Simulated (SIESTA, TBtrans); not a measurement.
# 1,4-benzenedithiolate between adatoms on two Al(111) faces, 3 x 3 cell: electron transport, part 2 of 2

Aim: how much does the transmission of 1,4-benzenedithiolate between adatoms on two Al(111) faces, 3 x 3 cell hang on the level of theory, and what does each level cost? The current runs along the third cell vector; the first and last atoms are layers of the leads.

SIESTA 5.4.2 and TBtrans 5.4.2; PBE, numerical atomic orbitals (DZP), PseudoDojo norm-conserving files converted to PSML; other levels are named step by step (the session's first sound run).

So far. Step 2 (One principal layer of the lead): SIESTA lists orbital radii in bohr. The longest on the lead's atoms, 7.97 bohr, is 4.22 Å, so two such orbitals overlap up to 8.43 Å; the nearest atoms of layers two apart are 9.47 Å apart. The projectors of the pseudopotentials let the Hamiltonian reach a little farther than the overlap. Step 3 (The junction at zero bias, case PBE, DZP): This run is periodic; the leads' self-energies come in only at the next step.

## 4. T(E) at 0 V, case PBE, DZP

This step: PBE, numerical atomic orbitals (DZP), PseudoDojo norm-conserving files converted to PSML; Hamiltonian of the periodic cell between leads' self-energies (TBtrans 5.4.2).

With the Hamiltonian fixed, the transmission follows on an energy grid along the real axis; no further self-consistency is needed.

File TBT.fdf:

```
TS.Voltage 0 eV
TBT.HS DEV.TSHS
%block TBT.k
  4 0 0 0.0
  0 4 0 0.0
  0 0 1 0.0
%endblock TBT.k
%block TBT.Contour.line
  from -1.02 eV to 1.02 eV
  delta 0.04 eV
  method mid-rule
%endblock TBT.Contour.line
TBT.T.Bulk true
TBT.DOS.Gf true
TBT.T.Eig 3
TBT.Elecs.Eta 0.0001 eV
%include DEV.fdf
```

On the command line:

```sh
> OMP_NUM_THREADS=1 mpirun -n 4 tbtrans TBT.fdf > dzp.tbt0.out
```

Log:

```text
[set-up: chosen lines alone; mixer, timer, moment and ruler lines and repeats of a warning are left out throughout]
                           *  WELCOME TO TBtrans  *
reinit: Reading from file TBT.fdf
reinit: System Label: DEV
tbt: Number of transport k-points = 10
tbt: Electronic temperature (reference)             =  300.0000 K
tbt: No applied bias
tbt:           >> Electrodes <<
tbt: >> Left
tbt:   Chemical shift                               =    0.000000 eV
tbt:   Electronic temperature                       =  300.000000 K
tbt:   Electrode self-energy imaginary Eta          =  0.1000E-03 eV
tbt: >> Right
tbt:   Chemical shift                               =    0.000000 eV
tbt:   Electronic temperature                       =  300.000000 K
tbt:   Electrode self-energy imaginary Eta          =  0.1000E-03 eV
ts:              >> TBtrans contour <<
 Left principal cell is extending out with 3456 elements:
    Atom 19 connects with atom 2
    Orbital 245 connects with orbital 24
    Hamiltonian value: |H(245,17574)|@R=2 =  0.108E-06 eV
    Overlap          :  S(245,17574)|@R=2 =   0.00
 Right principal cell is extending out with 3456 elements:
    Atom 2 connects with atom 19
    Orbital 24 connects with orbital 245
    Hamiltonian value: |H(24,26570)|@R=-2 =  0.108E-06 eV
    Overlap          :  S(24,26570)|@R=-2 =   0.00
Region (32): [A]-device
  [ 28 -- 59 ]
  [ 1 -- 27 ]
  [ 28 -- 34 ]
  [ 60 -- 86 ]
  [ 41 -- 59 ]
Region (3): [TRI] device region
tbt: [memory] sum of electrode and sparse: 61.257 MB
tbt: Estimated file size of DEV.TBT.nc: 2.137 MB
[...]
Currents (ensure entire Fermi function window):
Left -> Right, V [V] / I [A]:  0.00000     V /  0.00000     A
Left -> Right, V [V] / P [W]:  0.00000     V /  0.00000     W
```

Run time: 8.6 min. Hardware: 4 MPI ranks of Arm Neoverse V2, shared host; peak memory 0.55 GiB.

Numbers from this step:

| Quantity | Value |
| --- | --- |
| transmission at the Fermi level | 0.02996 |
| open channels of the lead | 12.06 |
| conductance | 0.03266 G₀ |

One spin. Table of transmission by energy, zero at the Fermi level:

```tsv
energy (eV)	transmission
-1.000	0.183
-0.920	0.139
-0.880	0.124
-0.800	0.101
-0.720	0.0842
-0.640	0.0721
-0.600	0.0644
-0.520	0.0547
-0.440	0.0529
-0.360	0.0363
-0.320	0.0344
-0.240	0.0334
-0.160	0.0338
-0.120	0.0367
-0.080	0.0410
-0.040	0.0315
0.000	0.0300
0.040	0.0353
0.120	0.0308
0.160	0.0316
0.240	0.0332
0.320	0.0370
0.360	0.0335
0.440	0.0289
0.520	0.0283
0.600	0.0305
0.640	0.0310
0.720	0.0314
0.800	0.0323
0.880	0.0316
0.920	0.0326
1.000	0.0345
```

At the mean Fermi level; k in fractions of b1, b2. Transmission by k:

```tsv
k1	k2	weight	t
-0.25	5.68e-18	0.125	0.02673
0	0	0.0625	0.07237
0.5	-1.14e-17	0.0625	0.007893
-0.25	0.25	0.125	0.04397
0	0.25	0.125	0.02496
0.25	0.25	0.125	0.02165
0.5	0.25	0.125	0.03759
-0.25	0.5	0.125	0.03555
0	0.5	0.0625	0.007434
0.5	0.5	0.0625	0.01073
```

One spin. Open channels of the lead against energy, zero at the Fermi level:

```tsv
energy (eV)	open channels of the lead
-1.000	11.3
-0.920	12.1
-0.800	12.1
-0.720	11.3
-0.600	12.1
-0.520	10.9
-0.440	10.9
-0.320	10.9
-0.240	11.7
-0.160	12.4
-0.040	12.1
0.000	12.1
0.040	12.1
0.160	11.3
0.240	12.4
0.320	12.1
0.440	12.1
0.520	12.4
0.600	12.4
0.720	12.4
0.800	13.9
0.920	14.7
1.000	15.1
```

The eigenchannel transmission by energy, zero at the Fermi level:

```tsv
energy (eV)	channel 1	channel 2	channel 3
-1.000	0.182	3.3e-4	7.3e-5
-0.920	0.139	3.0e-4	7.3e-5
-0.880	0.123	2.9e-4	7.3e-5
-0.800	0.101	2.7e-4	7.3e-5
-0.720	0.0839	2.4e-4	7.1e-5
-0.640	0.0718	2.2e-4	7.4e-5
-0.600	0.0641	2.1e-4	7.3e-5
-0.520	0.0544	2.1e-4	7.0e-5
-0.440	0.0526	2.0e-4	7.0e-5
-0.360	0.0360	1.6e-4	6.6e-5
-0.320	0.0342	1.7e-4	6.6e-5
-0.240	0.0331	1.9e-4	7.0e-5
-0.160	0.0334	2.3e-4	7.5e-5
-0.120	0.0363	2.8e-4	7.7e-5
-0.040	0.0312	2.7e-4	7.8e-5
0.000	0.0296	3.1e-4	7.1e-5
0.040	0.0349	2.9e-4	7.4e-5
0.120	0.0304	3.2e-4	8.9e-5
0.160	0.0311	3.6e-4	9.8e-5
0.240	0.0327	4.3e-4	1.2e-4
0.320	0.0363	5.2e-4	1.3e-4
0.360	0.0329	4.9e-4	1.3e-4
0.440	0.0282	5.1e-4	1.2e-4
0.520	0.0276	5.7e-4	1.5e-4
0.600	0.0296	6.7e-4	1.8e-4
0.640	0.0301	7.1e-4	1.9e-4
0.720	0.0304	7.6e-4	2.1e-4
0.800	0.0312	8.6e-4	2.3e-4
0.880	0.0304	9.5e-4	2.5e-4
0.920	0.0312	0.00106	2.6e-4
1.000	0.0329	0.00128	2.8e-4
```

The conductance is 0.0327 G0. The largest eigenchannels at the Fermi level pass 0.030 and 3.1e-4 (means over the transverse mesh). By hand: With G0 = 2e²/h = 77.48 µS, G = 0.0327 × 77.48 µS = 2.53 µS, a resistance of 395 kΩ a cell.

## 5. The junction at zero bias, case basis SZP

This step: PBE, numerical atomic orbitals (SZP), PseudoDojo norm-conserving files converted to PSML; periodic run of the junction (SIESTA 5.4.2).

Changed here: basis SZP. A smaller basis is cheaper as a rule and a larger one more complete; the conductance shows what that is worth. The electrode was run again at this level first.

File DEV.fdf:

```
SystemLabel DEV
NumberOfAtoms 86
NumberOfSpecies 4
%block ChemicalSpeciesLabel
  1 13 Al
  2 16 S
  3 1 H
  4 6 C
%endblock ChemicalSpeciesLabel
LatticeConstant 1.0 Ang
%block LatticeVectors
  8.570134 0.000000 0.000000
  4.285067 7.421954 0.000000
  0.000000 0.000000 30.081538
%endblock LatticeVectors
AtomicCoordinatesFormat Ang
%block AtomicCoordinatesAndAtomicSpecies
  0.000000 0.000000 1.166248 1
  1.428356 2.473985 1.166248 1
  2.856711 4.947969 1.166248 1
  2.856711 0.000000 1.166248 1
  4.285067 2.473985 1.166248 1
  5.713423 4.947969 1.166248 1
  5.713423 0.000000 1.166248 1
  7.141778 2.473985 1.166248 1
  8.570134 4.947969 1.166248 1
  1.428356 0.824662 3.498743 1
  2.856711 3.298646 3.498743 1
  4.285067 5.772631 3.498743 1
  4.285067 0.824662 3.498743 1
  5.713423 3.298646 3.498743 1
  7.141778 5.772631 3.498743 1
  7.141778 0.824662 3.498743 1
  8.570134 3.298646 3.498743 1
  9.998490 5.772631 3.498743 1
  2.856711 1.649323 5.831238 1
  4.285067 4.123308 5.831238 1
  5.713423 6.597292 5.831238 1
  5.713423 1.649323 5.831238 1
  7.141778 4.123308 5.831238 1
  8.570134 6.597292 5.831238 1
  8.570134 1.649323 5.831238 1
  9.998490 4.123308 5.831238 1
  11.426846 6.597292 5.831238 1
  4.285067 2.473985 7.930483 1
  2.985106 2.808260 9.673550 2
  5.281888 4.144082 10.898573 3
  3.460813 3.070622 11.367055 4
  4.635805 3.756992 11.682501 4
  1.715264 2.080296 12.170902 3
  2.640632 2.605172 12.397702 4
  4.993634 3.963719 13.018846 4
  5.910860 4.502695 13.245646 3
  2.998570 2.811708 13.734047 4
  4.180463 3.486126 14.049493 4
  2.340308 2.445712 14.517975 3
  4.645522 3.766932 15.742998 2
  4.285067 2.473985 17.486065 1
  1.428356 0.824662 19.585310 1
  2.856711 3.298646 19.585310 1
  4.285067 5.772631 19.585310 1
  4.285067 0.824662 19.585310 1
  5.713423 3.298646 19.585310 1
  7.141778 5.772631 19.585310 1
  7.141778 0.824662 19.585310 1
  8.570134 3.298646 19.585310 1
  9.998490 5.772631 19.585310 1
  2.856711 1.649323 21.917805 1
  4.285067 4.123308 21.917805 1
  5.713423 6.597292 21.917805 1
  5.713423 1.649323 21.917805 1
  7.141778 4.123308 21.917805 1
  8.570134 6.597292 21.917805 1
  8.570134 1.649323 21.917805 1
  9.998490 4.123308 21.917805 1
  11.426846 6.597292 21.917805 1
  0.000000 0.000000 24.250300 1
  1.428356 2.473985 24.250300 1
  2.856711 4.947969 24.250300 1
  2.856711 0.000000 24.250300 1
  4.285067 2.473985 24.250300 1
  5.713423 4.947969 24.250300 1
  5.713423 0.000000 24.250300 1
  7.141778 2.473985 24.250300 1
  8.570134 4.947969 24.250300 1
  1.428356 0.824662 26.582795 1
  2.856711 3.298646 26.582795 1
  4.285067 5.772631 26.582795 1
  4.285067 0.824662 26.582795 1
  5.713423 3.298646 26.582795 1
  7.141778 5.772631 26.582795 1
  7.141778 0.824662 26.582795 1
  8.570134 3.298646 26.582795 1
  9.998490 5.772631 26.582795 1
  2.856711 1.649323 28.915290 1
  4.285067 4.123308 28.915290 1
  5.713423 6.597292 28.915290 1
  5.713423 1.649323 28.915290 1
  7.141778 4.123308 28.915290 1
  8.570134 6.597292 28.915290 1
  8.570134 1.649323 28.915290 1
  9.998490 4.123308 28.915290 1
  11.426846 6.597292 28.915290 1
%endblock AtomicCoordinatesAndAtomicSpecies
XC.Functional GGA
XC.Authors PBE
PAO.BasisSize SZP
PAO.EnergyShift 0.01 Ry
PAO.SplitNorm 0.15
Mesh.Cutoff 250 Ry
ElectronicTemperature 300 K
Spin non-polarized
MaxSCFIterations 200
SCF.MustConverge true
SCF.DM.Tolerance 0.0001
SCF.H.Tolerance 0.001 eV
SCF.Mixer.Method Pulay
SCF.Mixer.Weight 0.05
SCF.Mixer.History 10
WriteMullikenPop 1
%block kgrid.MonkhorstPack
  4 0 0 0.0
  0 4 0 0.0
  0 0 2 0.0
%endblock kgrid.MonkhorstPack
%block TS.Elecs
  Left
  Right
%endblock TS.Elecs
%block TS.Elec.Left
  HS ELEC.TSHS
  DM-init bulk
  chemical-potential Left
  semi-inf-direction -A3
  electrode-position 1
  bulk true
  Eta 0.0001 eV
  Out-of-core false
  tbt.Out-of-core false
%endblock TS.Elec.Left
%block TS.Elec.Right
  HS ELEC.TSHS
  DM-init bulk
  chemical-potential Right
  semi-inf-direction +A3
  electrode-position end -1
  bulk true
  Eta 0.0001 eV
  Out-of-core false
  tbt.Out-of-core false
%endblock TS.Elec.Right
%block TS.ChemPots
  Left
  Right
%endblock TS.ChemPots
%block TS.ChemPot.Left
  mu V/2
  contour.eq
    begin
      C-Left
      T-Left
    end
%endblock TS.ChemPot.Left
%block TS.Contour.C-Left
  part circle
  from -40.0 eV + V/2 to -10 kT + V/2
  points 25
  method g-legendre
%endblock TS.Contour.C-Left
%block TS.Contour.T-Left
  part tail
  from prev to inf
  points 10
  method g-fermi
%endblock TS.Contour.T-Left
%block TS.ChemPot.Right
  mu -V/2
  contour.eq
    begin
      C-Right
      T-Right
    end
%endblock TS.ChemPot.Right
%block TS.Contour.C-Right
  part circle
  from -40.0 eV - V/2 to -10 kT - V/2
  points 25
  method g-legendre
%endblock TS.Contour.C-Right
%block TS.Contour.T-Right
  part tail
  from prev to inf
  points 10
  method g-fermi
%endblock TS.Contour.T-Right
TS.Elecs.Neglect.Principal true
TS.Contours.Eq.Pole 2.5 eV
%block TS.Contours.nEq
  neq
%endblock TS.Contours.nEq
%block TS.Contour.nEq.neq
  part line
  from -|V|/2 - 5 kT to |V|/2 + 5 kT
  delta 0.02 eV
  method mid-rule
%endblock TS.Contour.nEq.neq
SaveElectrostaticPotential true
DM.UseSaveDM true
SolutionMethod diagon
TS.HS.Save true
```

On the command line:

```sh
> OMP_NUM_THREADS=1 mpirun -n 4 siesta DEV.fdf > szp.scf0.out
```

Log:

```text
[...]
initatomlists: Number of atoms, orbitals, and projectors:     86   754  1436
siesta: k-grid: Number of k-points = 23
Attempting to read DM from file... Failed...
InitMesh: MESH = 72 x 72 x 288 = 1492992
[...]
iscf     Eharris(eV)        E_KS(eV)     FreeEng(eV)     dDmax    Ef(eV) dHmax(eV)
[...]
scf:   17    -6269.378410    -6269.378411    -6269.432813  0.000106 -4.610366  0.001338
   scf:   18    -6269.378411    -6269.378411    -6269.432813  0.000011 -4.610396  0.001171
   scf:   19    -6269.378409    -6269.378410    -6269.432813  0.000009 -4.610430  0.001147
   scf:   20    -6269.378406    -6269.378408    -6269.432814  0.000027 -4.610502  0.000660
[...]
SCF Convergence by DM+H criterion
max |DM_out - DM_in|         :     0.0000272267
max |H_out - H_in|      (eV) :     0.0006597448
SCF cycle converged after 20 iterations
siesta:         Total =   -6269.378408
siesta:         Fermi =      -4.610502
dhscf: Vacuum level (max, mean) =    0.603136    0.101778 eV
Job completed
```

Wall time 5.4 min (4 MPI ranks); peak memory 1.9 GiB.

Numbers from this step:

| Item | Value |
| --- | --- |
| free energy | -6269.4328 eV |
| Fermi energy | -4.611 eV |
| orbitals | 754 |
| lead step | 0.4247 eV |

Counted from each run's Fermi level, the end layer's on-site energies lie 0.42 eV from those of the bulk electrode, which is much: features of T(E) can be displaced by as much. The largest force on an atom between the electrode layers is 2.4 eV/Å, so this geometry lies well off its minimum at this level.

## 6. T(E) at 0 V, case basis SZP

This step: PBE, numerical atomic orbitals (SZP), PseudoDojo norm-conserving files converted to PSML; Hamiltonian of the periodic cell between leads' self-energies (TBtrans 5.4.2).

TBT.fdf is that of step 4.

On the command line:

```sh
> OMP_NUM_THREADS=1 mpirun -n 4 tbtrans TBT.fdf > szp.tbt0.out
```

Log:

```text
[set-up: chosen lines alone; mixer, timer, moment and ruler lines and repeats of a warning are left out throughout]
                           *  WELCOME TO TBtrans  *
reinit: Reading from file TBT.fdf
reinit: System Label: DEV
tbt: Number of transport k-points = 10
tbt: Electronic temperature (reference)             =  300.0000 K
tbt: No applied bias
tbt:           >> Electrodes <<
tbt: >> Left
tbt:   Chemical shift                               =    0.000000 eV
tbt:   Electronic temperature                       =  300.000000 K
[...]
Overlap          :  S(169,12166)|@R=2 =   0.00
 Right principal cell is extending out with 3456 elements:
    Atom 2 connects with atom 19
    Orbital 16 connects with orbital 169
    Hamiltonian value: |H(16,18394)|@R=-2 =  0.108E-06 eV
    Overlap          :  S(16,18394)|@R=-2 =   0.00
Region (32): [A]-device
  [ 28 -- 59 ]
  [ 1 -- 27 ]
  [ 28 -- 34 ]
  [ 60 -- 86 ]
  [ 41 -- 59 ]
Region (3): [TRI] device region
tbt: [memory] sum of electrode and sparse: 35.652 MB
tbt: Estimated file size of DEV.TBT.nc: 1.489 MB
[...]
Currents (ensure entire Fermi function window):
Left -> Right, V [V] / I [A]:  0.00000     V /  0.00000     A
Left -> Right, V [V] / P [W]:  0.00000     V /  0.00000     W
```

The job ended after 2.9 min (4 MPI ranks; peak memory 0.37 GiB).

Numbers from this step:

```yaml
transmission_at_the_fermi_level: 0.01924
conductance: 0.01965 G₀
```

One spin. Transmission against energy, zero at the Fermi level:

energy (eV), transmission and a bar from the least value:
```
   -1.000     0.0701 ##############################
   -0.920     0.0556 #####################
   -0.800     0.0438 ###############
   -0.720     0.0368 ##########
   -0.600     0.0280 #####
   -0.520     0.0239 ###
   -0.440     0.0252 ####
   -0.400     0.0385 ###########
   -0.320     0.0204 #
   -0.240     0.0221 ##
   -0.160     0.0205 #
   -0.040     0.0192 
    0.000     0.0192 
    0.040     0.0192 
    0.160     0.0226 ##
    0.240     0.0252 ####
    0.320     0.0299 ######
    0.440     0.0280 #####
    0.520     0.0298 ######
    0.600     0.0350 #########
    0.720     0.0435 ##############
    0.800     0.0489 ##################
    0.920     0.0576 #######################
    1.000     0.0655 ###########################
```

The conductance is 0.0196 G0, 0.60 times that of the case PBE, DZP. At the Fermi level one eigenchannel carries it, with T = 0.019 (means over the transverse mesh).

## 7. Levels compared

This step: transmission of one junction over levels of basis, functional and code, with cost (SIESTA post-processed).

The levels are set side by side. They share one geometry, unless a row names other leads, so they differ by the settings that each row names.

Times from shared hosts. Ladder, by row:

```tsv
level	program	T at E_F, sum over listed spins	conductance (G0)	r.m.s. of T(E) from the first row	core-minutes, all zero-bias steps
PBE, DZP	TBtrans	0.02996	0.03266	0	85.99
basis SZP	TBtrans	0.01924	0.01965	0.03488	35.07
```

1e-10 stands for smaller values and for energies where a level's lead has no channel. Table of transmission by energy, zero at the Fermi level:

```tsv
energy (eV)	PBE, DZP	basis SZP
-1.000	0.183	0.0701
-0.920	0.139	0.0556
-0.800	0.101	0.0438
-0.720	0.0842	0.0368
-0.600	0.0644	0.0280
-0.520	0.0547	0.0239
-0.440	0.0529	0.0252
-0.320	0.0344	0.0204
-0.240	0.0334	0.0221
-0.160	0.0338	0.0205
-0.080	0.0410	0.0227
-0.040	0.0315	0.0192
0.000	0.0300	0.0192
0.040	0.0353	0.0192
0.160	0.0316	0.0226
0.240	0.0332	0.0252
0.320	0.0370	0.0299
0.440	0.0289	0.0280
0.520	0.0283	0.0298
0.600	0.0305	0.0350
0.720	0.0314	0.0435
0.800	0.0323	0.0489
0.920	0.0326	0.0576
1.000	0.0345	0.0655
```

## 8. What came out

| Quantity | Value |
| --- | --- |
| conductance, PBE, DZP | 0.0327 G₀ |
| conductance, basis SZP | 0.0196 G₀ |

The conductance is 0.0327 G0 by PBE, DZP and spans 0.0196 (basis SZP) to 0.0327 G0 (PBE, DZP) over the 2 levels of the ladder counted here; side tests aren't counted. So the choice matters moderately. Among rungs that give a conductance the cost spans 35 to 86 core-minutes on shared hosts, where costs within about 30 % count as alike and the number of cycles enters too; no other level comes within 10 % of the conductance by PBE, DZP. The geometry stands as built, unrelaxed; at zero bias the first case bears forces up to 1.3 eV/Å on atoms away from the electrode layers. Semilocal functionals misplace molecular levels, as a rule towards the Fermi level. The lower face lies in the electrode layer itself and is given the bulk Hamiltonian, with no screening layer, which is a rough treatment of that surface. In the case PBE, DZP T(E) doesn't run one way near the Fermi level; it lies from 0.030 to 0.041 within 0.08 eV. The transverse mesh and the energy step were not refined, so the conductance is not shown to be converged. Of the session's 7 records, 1 is not shown: repeated electrode runs and relaxations, cycles of the same form as earlier ones, some side tests of settings, or summaries that rest on unsound runs.

[Logs are printed without paths, hosts, clocks, repeated set-up lines and the standing remarks that a program may print on its own settings, such as how far it seeks lower states.]

[Hosts, paths, dates, database ids (printed as entryN), source tags and the programs' standing remarks are cut or masked in the printed files.]

[The hand estimate by Mott's formula is printed only where it lies within 25 % of the full integral.]
